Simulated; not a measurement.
**Cs vacancy plus Cl vacancy in CsPbCl3: levels by PBEsol and G0W0**

Wanted: localised states, quasiparticle levels and excitons of Cs vacancy plus Cl vacancy in CsPbCl3.

Main program and level: unnamed code; PBEsol, HSE06 and G0W0 in a supercell, plane waves, PAW.

## 1. The structure

The cell holds 38 atoms: 7 Cs, 8 Pb and 23 Cl. Its edges and angles: a = 11.210 Å, b = 11.210 Å, c = 11.210 Å, α = 90.0°, β = 90.0°, γ = 90.0°. It derives from CsPbCl3. Nearest the centre at fractional (0.125, 0.125, 0.000): Pb9 at 3.58 Å, Pb8 at 3.58 Å, Cl31 at 4.05 Å, Cl23 at 4.05 Å, Cl24 at 4.05 Å, Cl32 at 4.05 Å, Cl19 at 4.38 Å, Cl17 at 4.38 Å.

The structure was relaxed with PBEsol (ions only). Spin-orbit coupling is left out unless a step names it.

## 2. The perfect supercell: PBEsol

This step: DFT, PBEsol, plane waves, PAW; PAW set soft_1.

The input, input.yaml:

```yaml
crystal:
  lattice:
    - [11.21, 0.0, 0.0]
    - [0.0, 11.21, 0.0]
    - [0.0, 0.0, 11.21]
  atoms:
    - { symbol: Cs, position: [0.0, 0.0, 0.0] }
    - { symbol: Cs, position: [0.0, 0.0, 0.5] }
    - { symbol: Cs, position: [0.0, 0.5, 0.0] }
    - { symbol: Cs, position: [0.0, 0.5, 0.5] }
    - { symbol: Cs, position: [0.5, 0.0, 0.0] }
    - { symbol: Cs, position: [0.5, 0.0, 0.5] }
    - { symbol: Cs, position: [0.5, 0.5, 0.0] }
    - { symbol: Cs, position: [0.5, 0.5, 0.5] }
    - { symbol: Pb, position: [0.25, 0.25, 0.25] }
    - { symbol: Pb, position: [0.25, 0.25, 0.75] }
    - { symbol: Pb, position: [0.25, 0.75, 0.25] }
    - { symbol: Pb, position: [0.25, 0.75, 0.75] }
    - { symbol: Pb, position: [0.75, 0.25, 0.25] }
    - { symbol: Pb, position: [0.75, 0.25, 0.75] }
    - { symbol: Pb, position: [0.75, 0.75, 0.25] }
    - { symbol: Pb, position: [0.75, 0.75, 0.75] }
    - { symbol: Cl, position: [0.25, 0.25, 0.0] }
    - { symbol: Cl, position: [0.25, 0.25, 0.5] }
    - { symbol: Cl, position: [0.25, 0.75, 0.0] }
    - { symbol: Cl, position: [0.25, 0.75, 0.5] }
    - { symbol: Cl, position: [0.75, 0.25, 0.0] }
    - { symbol: Cl, position: [0.75, 0.25, 0.5] }
    - { symbol: Cl, position: [0.75, 0.75, 0.0] }
    - { symbol: Cl, position: [0.75, 0.75, 0.5] }
    - { symbol: Cl, position: [0.0, 0.25, 0.25] }
    - { symbol: Cl, position: [0.0, 0.25, 0.75] }
    - { symbol: Cl, position: [0.0, 0.75, 0.25] }
    - { symbol: Cl, position: [0.0, 0.75, 0.75] }
    - { symbol: Cl, position: [0.5, 0.25, 0.25] }
    - { symbol: Cl, position: [0.5, 0.25, 0.75] }
    - { symbol: Cl, position: [0.5, 0.75, 0.25] }
    - { symbol: Cl, position: [0.5, 0.75, 0.75] }
    - { symbol: Cl, position: [0.25, 0.0, 0.25] }
    - { symbol: Cl, position: [0.25, 0.0, 0.75] }
    - { symbol: Cl, position: [0.25, 0.5, 0.25] }
    - { symbol: Cl, position: [0.25, 0.5, 0.75] }
    - { symbol: Cl, position: [0.75, 0.0, 0.25] }
    - { symbol: Cl, position: [0.75, 0.0, 0.75] }
    - { symbol: Cl, position: [0.75, 0.5, 0.25] }
    - { symbol: Cl, position: [0.75, 0.5, 0.75] }
kpoints:
  mp_grid: { grid: [2, 2, 2] }
hamiltonian:
  xc: pbesol
  pseudopotentials: { kind: paw, paw: { folder: soft_1 }, xc_functional: pbe }
scf:
  occupations: { method: fixed }
  n_extra_bands: 11
output:
  eigenvalues: true
  forces: true
  stress: true
```

The run is started by

```sh
$ dft run input.yaml --threads 3 --pin off --max-ram 92160MiB --backend cuda --events-out ev --progress --plain --runs-dir out --devices 1 --max-vram 13GiB
```

Numbers of over 12 decimals in the logs are rounded to 6 here.

The program printed:

```text
scf.n_extra_bands = 11 over 176 filled bands (N_el = 352.0): the run solves 187 bands
GPUs: using 1 of 1 available (devices: 1).
Engine: dft, x86_64-unknown-linux-gnu
Pseudopotentials: kind: paw
Pseudopotential: Cs, paw, valence charge 9, recommended cutoff 420 eV (normal), soft_1/Cs.paw
Pseudopotential: Pb, paw, valence charge 14, recommended cutoff 420 eV (normal), soft_1/Pb.paw
[...]
--- Band table (eV) ---
  k-point 0: bands = [... 172 lower, 3.2343, 3.2343, 3.2343, 4.0529, 5.8583, 5.8583, 5.8583, 6.4599, ... 7 higher]
  k-point 1: bands = [... 172 lower, 2.5946, 2.5946, 3.4297, 3.4297, 6.1558, 6.1558, 6.1558, 6.1558, ... 7 higher]
  k-point 2: bands = [... 172 lower, 2.7861, 2.7861, 2.7861, 2.7861, 6.4263, 6.4263, 6.4263, 6.4263, ... 7 higher]
  k-point 3: bands = [... 172 lower, 1.9299, 1.9299, 1.9299, 1.9299, 7.8656, 7.8656, 7.8656, 7.8656, ... 7 higher]
[key lines of the parts left out:]
SCF converged after 8 iterations
Free energy (F): -164263.649828 eV
Fermi energy:    4.052862 eV
P = ⅓ Tr σ = 0.2776 GPa (2.776 kbar)
```

Run time: 9.2 s. Hardware: 1 × NVIDIA H100 80GB HBM3 (shared by 6 runs) with 3 threads of AMD EPYC 7R13 (Zen 3), shared host; peak memory 1.2 GiB; 8.6 s of CPU time.

Numbers from this step:

```
pressure             : 0.2776 GPa
gap                  : 1.805 eV
valence top at       : k = Γ
conduction bottom at : k = Γ
least direct gap     : 1.805 eV
```

In a supercell the zone is folded, so edges from different points of the primitive zone can meet at one k.

## 3. The perfect supercell: G0W0

Now the one-shot GW correction: screening in the RPA, then the self-energy of the levels asked for. This step takes PAW set soft_1 files.

This step: G0W0 on PBEsol, plane waves, PAW; PAW set soft_1.

input.yaml, as its differences from that of step 2:

```diff
@@ -53,6 +53,6 @@
   occupations: { method: fixed }
-  n_extra_bands: 11
-output:
-  eigenvalues: true
-  forces: true
-  stress: true
+gw:
+  n_empty_bands: 1130
+  ecut_chi: 75.0
+  qp_bands: [v5, c5]
+  screening: { model: contour_deformation }
```

The program printed:

```text
GPUs: using 1 of 1 available (devices: 1).
[...]
GPU FFT provider: cuFFT
GPU libraries: cuBLAS 13.8.2, cuFFT 12.4.0, cuSOLVER 12.3.4
Crystal: 40 atoms, lattice volume = 1408.695 Å³
Basis set: ecut = 420 eV, 27609 PW (Γ)
Bands: 216, of which v1, the nominal top of the filled ones, is band 176 counted from 1 (175 counted from 0)
Symmetry: 384 space group operations
[...]
k-points: 4 of 8
[...]
0   179      5.8582    -7.9289    -3.0266   -11.8879  0.8037     6.8088     6.7906  root
[...]
3   178      7.8656    -9.0358    -3.3798   -13.4591  0.7794     8.9425     8.9091  root
     3   179      7.8656    -9.0358    -3.3798   -13.4591  0.7794     8.9425     8.9091  root
     3   180      7.8656    -9.0358    -3.3798   -13.4591  0.7794     8.9425     8.9091  root
     3   181      7.8656    -9.0358    -3.3798   -13.4591  0.7794     8.9425     8.9091  root
[key lines of the parts left out:]
SCF converged after 8 iterations
Free energy (F): -164263.650388 eV
Fermi energy:    4.052857 eV
```

Wall time 1.9 min (1 × NVIDIA H100 80GB HBM3 (shared by 6 runs) with 3 threads); peak memory 6.6 GiB.

Numbers from this step:

| Property | Result |
| --- | --- |
| bands summed | 1306 |
| RPA ε∞ on this mesh (eigenvalues) | 4.624, 4.624, 4.624 |
| plane waves in the screening matrix | 2103 |
| G0W0 gap on the mesh | 2.927 eV |
| k of the valence top | 0, 0, 0 |
| k of the conduction bottom | 0, 0, 0 |
| starting gap on the mesh | 1.805 eV |
| least direct G0W0 gap on the computed points | 2.927 eV |

The gap on the mesh goes from 1.81 eV to 2.93 eV, a correction of +1.12 eV. Between the two edge states, bare exchange in place of the xc potential would open the gap by 5.55 eV, and correlation takes back 4.43 eV.

## 4. The perfect supercell: HSE06

The screened hybrid is the usual rung above semilocal functionals: a quarter of exact exchange, cut off beyond a few ångström.

This step: DFT, HSE06, plane waves, PAW; PAW set soft_1.

input.yaml, as its differences from that of step 3:

```diff
@@ -49,10 +49,12 @@
 hamiltonian:
-  xc: pbesol
-  pseudopotentials: { kind: paw, paw: { folder: soft_1 }, xc_functional: pbe }
+  xc: hse06
+  pseudopotentials: { kind: paw, paw: { folder: soft_1 } }
 scf:
   occupations: { method: fixed }
-gw:
-  n_empty_bands: 1130
-  ecut_chi: 75.0
-  qp_bands: [v5, c5]
-  screening: { model: contour_deformation }
+  n_extra_bands: 7
+output:
+  eigenvalues: true
+  write_density: true
+  write_potential: true
+  elf: true
+  volumetric_format: npy
```

The program printed:

```text
[...]
GPUs: using 1 of 1 available (devices: 1).
[...]
davidson cushion auto → on  (no smearing: the cushion is to keep the highest requested band from converging to the state above it; pin scf.eigensolver.cushion to override)
[...]
GPU FFT provider: cuFFT
GPU libraries: cuBLAS 13.8.2, cuFFT 12.4.0, cuSOLVER 12.3.4
Crystal: 40 atoms, lattice volume = 1408.695 Å³
Basis set: ecut = 420 eV, 27609 PW (Γ)
[...]
E sigma→0 (E₀):  -166691.019623 eV
Fermi energy:    3.744328 eV
[...]
--- Band table (eV) ---
  k-point 0: bands = [... 172 lower, 2.8029, 2.8029, 2.8029, 3.7443, 6.3536, 6.3536, 6.3536, 6.9686, ... 3 higher]
  k-point 1: bands = [... 172 lower, 2.0778, 2.0778, 3.0592, 3.0592, 6.6544, 6.6544, 6.6544, 6.6544, ... 3 higher]
  k-point 2: bands = [... 172 lower, 2.3406, 2.3406, 2.3406, 2.3406, 6.9311, 6.9311, 6.9311, 6.9311, ... 3 higher]
  k-point 3: bands = [... 172 lower, 1.4027, 1.4027, 1.4027, 1.4027, 8.4378, 8.4378, 8.4378, 8.4378, ... 3 higher]
[key lines of the parts left out:]
Free energy (F): -166691.019623 eV
```

Elapsed: 95 s, on 1 × NVIDIA H100 80GB HBM3 (shared by 6 runs) with 3 threads; peak memory 3 GiB; 2 min of CPU time.

Numbers from this step:

```yaml
gap: 2.609 eV
valence_top_at: k = Γ
conduction_bottom_at: k = Γ
least_direct_gap: 2.609 eV
```

The gap stands +0.80 eV against PBEsol.

## 5. Is the closed shell lowest? The triplet at this geometry

This step: DFT, PBEsol, plane waves, PAW; PAW set soft_1.

The input, input.yaml:

```yaml
crystal:
  lattice:
    - [11.21, 0.0, 0.0]
    - [0.0, 11.21, 0.0]
    - [0.0, 0.0, 11.21]
  atoms:
    - { symbol: Cs, position: [-0.0074653179, -0.0074653179, 0.5] }
    - { symbol: Cs, position: [-0.0126218625, 0.5339708417, 0.0] }
    - { symbol: Cs, position: [-0.0182839363, 0.5138136943, 0.5] }
    - { symbol: Cs, position: [0.5339708417, -0.0126218625, 0.0] }
    - { symbol: Cs, position: [0.5138136943, -0.0182839363, 0.5] }
    - { symbol: Cs, position: [0.5002984882, 0.5002984882, 0.0] }
    - { symbol: Cs, position: [0.5221847564, 0.5221847564, 0.5] }
    - { symbol: Pb, position: [0.2464015331, 0.2464015331, 0.2694236954] }
    - { symbol: Pb, position: [0.2464015331, 0.2464015331, 0.7305763046] }
    - { symbol: Pb, position: [0.2533921662, 0.7449210848, 0.2505752252] }
    - { symbol: Pb, position: [0.2533921662, 0.7449210848, 0.7494247748] }
    - { symbol: Pb, position: [0.7449210848, 0.2533921662, 0.2505752252] }
    - { symbol: Pb, position: [0.7449210848, 0.2533921662, 0.7494247748] }
    - { symbol: Pb, position: [0.7527805862, 0.7527805862, 0.2491580283] }
    - { symbol: Pb, position: [0.7527805862, 0.7527805862, 0.7508419717] }
    - { symbol: Cl, position: [0.3004020543, 0.3004020543, 0.5] }
    - { symbol: Cl, position: [0.2995929834, 0.7756639226, 0.0] }
    - { symbol: Cl, position: [0.2454693056, 0.687260231, 0.5] }
    - { symbol: Cl, position: [0.7756639226, 0.2995929834, 0.0] }
    - { symbol: Cl, position: [0.687260231, 0.2454693056, 0.5] }
    - { symbol: Cl, position: [0.7206549538, 0.7206549538, 0.0] }
    - { symbol: Cl, position: [0.7677512835, 0.7677512835, 0.5] }
    - { symbol: Cl, position: [-0.0017637244, 0.2531178803, 0.313076078] }
    - { symbol: Cl, position: [-0.0017637244, 0.2531178803, 0.686923922] }
    - { symbol: Cl, position: [0.0028516672, 0.7263177631, 0.2517090402] }
    - { symbol: Cl, position: [0.0028516672, 0.7263177631, 0.7482909598] }
    - { symbol: Cl, position: [0.4914809176, 0.2448189231, 0.1967384584] }
    - { symbol: Cl, position: [0.4914809176, 0.2448189231, 0.8032615416] }
    - { symbol: Cl, position: [0.502951259, 0.7433842447, 0.279927206] }
    - { symbol: Cl, position: [0.502951259, 0.7433842447, 0.720072794] }
    - { symbol: Cl, position: [0.2531178803, -0.0017637244, 0.313076078] }
    - { symbol: Cl, position: [0.2531178803, -0.0017637244, 0.686923922] }
    - { symbol: Cl, position: [0.2448189231, 0.4914809176, 0.1967384584] }
    - { symbol: Cl, position: [0.2448189231, 0.4914809176, 0.8032615416] }
    - { symbol: Cl, position: [0.7263177631, 0.0028516672, 0.2517090402] }
    - { symbol: Cl, position: [0.7263177631, 0.0028516672, 0.7482909598] }
    - { symbol: Cl, position: [0.7433842447, 0.502951259, 0.279927206] }
    - { symbol: Cl, position: [0.7433842447, 0.502951259, 0.720072794] }
kpoints:
  mp_grid: { grid: [2, 2, 2] }
hamiltonian:
  xc: pbesol
  pseudopotentials: { kind: paw, paw: { folder: soft_1 }, xc_functional: pbe }
scf:
  occupations: { method: fermi_dirac, width: 0.01 }
  n_extra_bands: 16
output:
  eigenvalues: true
  forces: true
  stress: true
magnetization:
  spin_polarized: true
  initial_magnetization: 2.0
  spin_locking: { lock_magnetization: hard }
```

The program printed:

```text
[...]
k-point 1 ↑: bands = [... 164 lower, 1.7861, 1.8184, 2.3810, 2.4430, 5.3025, 5.4288, 5.4395, 5.5189, ... 13 higher]
  k-point 2 ↑: bands = [... 164 lower, 1.7686, 1.7866, 2.2066, 2.4231, 5.1339, 5.4100, 5.4249, 5.5427, ... 13 higher]
  k-point 5 ↓: bands = [... 164 lower, 1.4858, 1.5278, 1.5416, 1.6356, 5.8411, 6.4132, 6.4273, 6.5841, ... 13 higher]
[key lines of the parts left out:]
SCF converged after 14 iterations
Magnetization: 2.0000 μB (169.0000 up, 167.0000 down)
Free energy (F): -157609.908976 eV
Fermi energy:    3.815144 (↑ 5.382028, ↓ 2.248260) eV
P = ⅓ Tr σ = -0.5565 GPa (-5.565 kbar)
```

Wall time 19 s (1 × NVIDIA H100 80GB HBM3 (shared by 6 runs) with 3 threads); peak memory 1.3 GiB; 13 s of CPU time.

(Continued in part 2 of 2.)

[Paths, hosts, dates, memory and timing lines, banners, echoed tables and standing remarks are left out of the program output.]

[Logs are printed without paths, hosts, clocks, repeated set-up lines and the standing remarks that a program may print on its own settings, such as how far it seeks lower states.]

[Runs of the session that timed out or met a known fault of the program may be left out.]

[Cells called generated may have been cut or substituted from an entry of the Crystallography Open Database or the Materials Project.]

[Hosts, paths, dates, database ids (printed as entryN), source tags and the programs' standing remarks are cut or masked in the printed files.]
